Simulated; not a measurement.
# Mo2C monolayer: phonon inputs changed

Which inputs matter for the phonons of Mo2C monolayer, and which break the run?

Main program and level: unnamed code; DFT PBEsol, scalar-relativistic, plane waves, PAW.

Report form: the programs' logs are mostly left out.

### Step 1. Starting point

The cell holds 3 atoms: 1 C and 2 Mo. Cell: a = 2.954 Å, b = 2.954 Å, c = 28.600 Å, α = 90.0°, β = 90.0°, γ = 120.0°. Vacuum lies along c.

### Step 2. Phonons on a q mesh

The cell comes from relaxations at this level that are not shown. Stability and thermal properties need the whole zone. Linear response on a 6×6×1 q mesh gives force constants as far as a supercell of that size would.

File input.yaml:

```yaml
crystal:
  lattice:
    - [2.9535225041, 0.0, 0.0]
    - [-1.4767612521, 2.5578255192, 0.0]
    - [0.0, 0.0, 28.6]
  atoms:
    - { symbol: C, position: [0.0, 0.0, 0.3496503497] }
    - { symbol: Mo, position: [0.3333333333, 0.6666666667, 0.3906544774] }
    - { symbol: Mo, position: [0.6666666667, 0.3333333333, 0.308646222] }
  periodic: [true, true, false]
kpoints:
  mp_grid: { grid: [18, 18, 1] }
hamiltonian:
  xc: pbesol
scf:
  occupations: { method: methfessel_paxton, width: 0.15 }
output:
  eigenvalues: true
phonons:
  method: dfpt
  qmesh: [6, 6, 1]
  temperatures: { t_max: 1000, t_step: 50 }
  qpath:
    path:
      - [0.0, 0.0, 0.0]
      - [0.5, 0.0, 0.0]
      - [0.33333333, 0.33333333, 0.0]
      - [0.0, 0.0, 0.0]
    npoints: 10
```

Launch:

```console
$ dft run input.yaml --threads 8 --pin off --max-ram 14336MiB --backend cpu --events-out ev --progress --plain --runs-dir out
```

It took 8.7 min on 8 threads of Arm Neoverse V2, shared host; peak memory 2.9 GiB; 67 min of CPU time.

Numbers from this step:

- gap on the k-mesh: 0 eV
- sum-rule residual before enforcement: 8.20e-5 eV/Å²
- lowest frequency on the path: -9.742 cm⁻¹
- point group: -3m
- highest frequency on the path or at a solved wavevector: 700.9 cm⁻¹
- area per atom: 2.518 Å²
- highest optical mode at the zone centre (no LO-TO term): 671.6 cm⁻¹
- lowest optical zone-centre mode: 165.4 cm⁻¹
- lowest mode on the q mesh (acoustic modes at Γ apart): 38.57 cm⁻¹

Frequencies (cm⁻¹) solved at each irreducible wavevector; negative means imaginary. Frequencies by wavevector, by row:

```tsv
q in reciprocal lattice units	star	mode 1	mode 2	mode 3	mode 4	mode 5	mode 6	mode 7	mode 8	mode 9
0 0 0	1	0	0	0	165.4	165.4	221.4	647	647	671.6
0 0.1667 0	6	38.6	88.9	91.4	167.4	171.9	237	610.8	632.1	654.1
0 0.3333 0	6	113.9	134.1	136.2	181.2	184.2	241.3	644.8	649.8	658.8
0 -0.5 0	3	143.3	149.6	161.3	180.2	213.2	249.7	648.2	654.4	700.3
0.1667 0.1667 0	6	85.3	111	127.2	177.4	178.2	245.6	572.2	638	648.5
0.1667 0.3333 0	12	142.1	157.7	166.7	182.3	214.9	240.7	596.7	644.4	685.7
0.3333 0.3333 0	2	150.2	177.1	177.1	205.3	205.3	222	644.9	644.9	646.2
```

Symmetry leaves 7 wavevectors to solve. The lowest mode among them, the acoustic zeros apart, lies at q = (0, 0.167, 0) and is real, 38.6 cm⁻¹. Between them the interpolated path dips to 10i cm⁻¹.

### Step 3. Test: Gaussian smearing 0.01 eV

The change under test: Gaussian smearing 0.01 eV. Smearing changes how the states near the Fermi level or the gap screen a displacement. Against the base run the input also has a 2×2×1 q mesh.

Edit input.yaml of step 2 so:

```diff
@@ -15,3 +15,3 @@
 scf:
-  occupations: { method: methfessel_paxton, width: 0.15 }
+  occupations: { method: gaussian, width: 0.01 }
 output:
@@ -20,3 +20,3 @@
   method: dfpt
-  qmesh: [6, 6, 1]
+  qmesh: [2, 2, 1]
   temperatures: { t_max: 1000, t_step: 50 }
```

Elapsed: 76 s, on 8 threads; peak memory 1.4 GiB; 9.5 min of CPU time.

Numbers from this step:

| Quantity | Value |
| --- | --- |
| sum-rule residual before enforcement | 2.66e-5 eV/Å² |
| lowest frequency on the path | 0 cm⁻¹ |
| highest frequency on the path or at a solved wavevector | 701.6 cm⁻¹ |
| mean frequency | 334.5 cm⁻¹ |
| highest optical mode at the zone centre (no LO-TO term) | 670.4 cm⁻¹ |
| lowest optical zone-centre mode | 139.8 cm⁻¹ |
| lowest mode on the q mesh (acoustic modes at Γ apart) | 139.8 cm⁻¹ |
| edges of the widest gap between branches, on path and mesh | 252.2, 647.9 cm⁻¹ |

Frequencies (cm⁻¹) solved at each irreducible wavevector; negative means imaginary. Frequencies by wavevector, by row:

```tsv
q in reciprocal lattice units	star	mode 1	mode 2	mode 3	mode 4	mode 5	mode 6	mode 7	mode 8	mode 9
0 0 0	1	0	0	0	139.8	139.8	252.2	647.9	647.9	670.4
0 -0.5 0	3	142.7	153.4	167.2	180	214.9	252.2	649.9	658.7	701.6
```

Patterns of degenerate modes are one choice out of their space. The modes at Γ (shares of kinetic energy by element, %):

```tsv
mode	frequency (cm⁻¹)	symmetry	C %	Mo %
1	0.0	acoustic	6	94
2	0.0	acoustic	6	94
3	0.0	acoustic	6	94
4	139.8	Eg	0	100
5	139.8	Eg	0	100
6	252.2	A1g	0	100
7	647.9	Eu	94	6
8	647.9	Eu	94	6
9	670.4	A2u	94	6
```

Displacements in mode 5 (139.8 cm⁻¹), the largest set to 1:
```
C1   0.00  0.00  0.00
Mo2  0.53 -1.00  0.00
Mo3 -0.53  1.00  0.00
```

Displacements in mode 6 (252.2 cm⁻¹), the largest set to 1:
```
C1   0.00  0.00  0.00
Mo2  0.00  0.00 -1.00
Mo3  0.00  0.00  1.00
```

With Gaussian smearing 0.01 eV the modes at Γ move by up to 30.8 cm⁻¹.

### Step 4. Test: symmetry off

The change under test: symmetry off. The result should not change, only the cost. Against the base run the input also has no q mesh.

File input.yaml:

```yaml
crystal:
  lattice:
    - [2.9535225041, 0.0, 0.0]
    - [-1.4767612521, 2.5578255192, 0.0]
    - [0.0, 0.0, 28.6]
  atoms:
    - { symbol: C, position: [0.0, 0.0, 0.3496503497] }
    - { symbol: Mo, position: [0.3333333333, 0.6666666667, 0.3906544774] }
    - { symbol: Mo, position: [0.6666666667, 0.3333333333, 0.308646222] }
  symmetry: { detect: false }
  periodic: [true, true, false]
kpoints:
  mp_grid: { grid: [18, 18, 1] }
hamiltonian:
  xc: pbesol
scf:
  occupations: { method: methfessel_paxton, width: 0.15 }
output:
  eigenvalues: true
phonons:
  method: dfpt
```

It took 1.8 min on 8 threads; peak memory 2.3 GiB; 13 min of CPU time.

This step gave:

| Quantity | Value |
| --- | --- |
| sum-rule residual before enforcement | 3.41e-5 eV/Å² |
| highest optical mode at the zone centre (no LO-TO term) | 671.6 cm⁻¹ |
| lowest optical zone-centre mode | 165.4 cm⁻¹ |

Patterns of degenerate modes are one choice out of their space. The modes at Γ (shares of kinetic energy by element, %):

```tsv
mode	frequency (cm⁻¹)	symmetry	C %	Mo %
1	0.0	acoustic	6	94
2	0.0	acoustic	6	94
3	0.0	acoustic	6	94
4	165.4	Eg	0	100
5	165.4	Eg	0	100
6	221.4	A1g	0	100
7	647.0	Eu	94	6
8	647.0	Eu	94	6
9	671.6	A2u	94	6
```

With symmetry off the modes at Γ move by less than 0.1 cm⁻¹.

### Step 5. Test: three SCF iterations

The change under test: three SCF iterations. The ground state may not be reached. Against the base run the input also has no q mesh.

Edit input.yaml of step 4 so:

```diff
@@ -9,3 +9,2 @@
     - { symbol: Mo, position: [0.6666666667, 0.3333333333, 0.308646222] }
-  symmetry: { detect: false }
   periodic: [true, true, false]
@@ -17,2 +16,3 @@
   occupations: { method: methfessel_paxton, width: 0.15 }
+  max_iter: 3
 output:
```

Wall time 2.7 s (8 threads); peak memory 0.74 GiB.

The run stopped without converging, so none of its numbers is a property of the system.

The fault put into the input: too few SCF iterations.

### Step 6. What came out

| Item | Value |
| --- | --- |
| highest optical mode at the zone centre (no LO-TO term), base | 672 cm⁻¹ |
| lowest optical zone-centre mode, base | 165 cm⁻¹ |
| highest optical mode at the zone centre (no LO-TO term), Gaussian smearing 0.01 eV | 670 cm⁻¹ |
| lowest optical zone-centre mode, Gaussian smearing 0.01 eV | 140 cm⁻¹ |
| highest optical mode at the zone centre (no LO-TO term), symmetry off | 672 cm⁻¹ |
| lowest optical zone-centre mode, symmetry off | 165 cm⁻¹ |

Of the tests that ran, the largest move (30.8 cm⁻¹) comes with Gaussian smearing 0.01 eV. With Gaussian smearing 0.01 eV the modes at Γ move by up to 30.8 cm⁻¹. With symmetry off the modes at Γ move by less than 0.1 cm⁻¹. With three SCF iterations the run did not converge: too few SCF iterations. With no gap, or one that is small against the smearing, the frequencies hang on the k mesh and the smearing, most of all near Kohn anomalies. In a sheet or slab the interpolated bending branch near Γ is rough, since the rotational sum rule isn't imposed. A phonon run warned that its eigensolver left some bands unconverged in a pass. The starting cell was built on a prototype and not taken from a measurement. These are harmonic frequencies at zero temperature: anharmonic shifts, linewidths and thermal expansion are left out.

[Logs are printed without paths, hosts, clocks, repeated set-up lines and the standing remarks that a program may print on its own settings, such as how far it seeks lower states.]

[Hosts, paths, dates, database ids (printed as entryN), source tags and the programs' standing remarks are cut or masked in the printed files.]
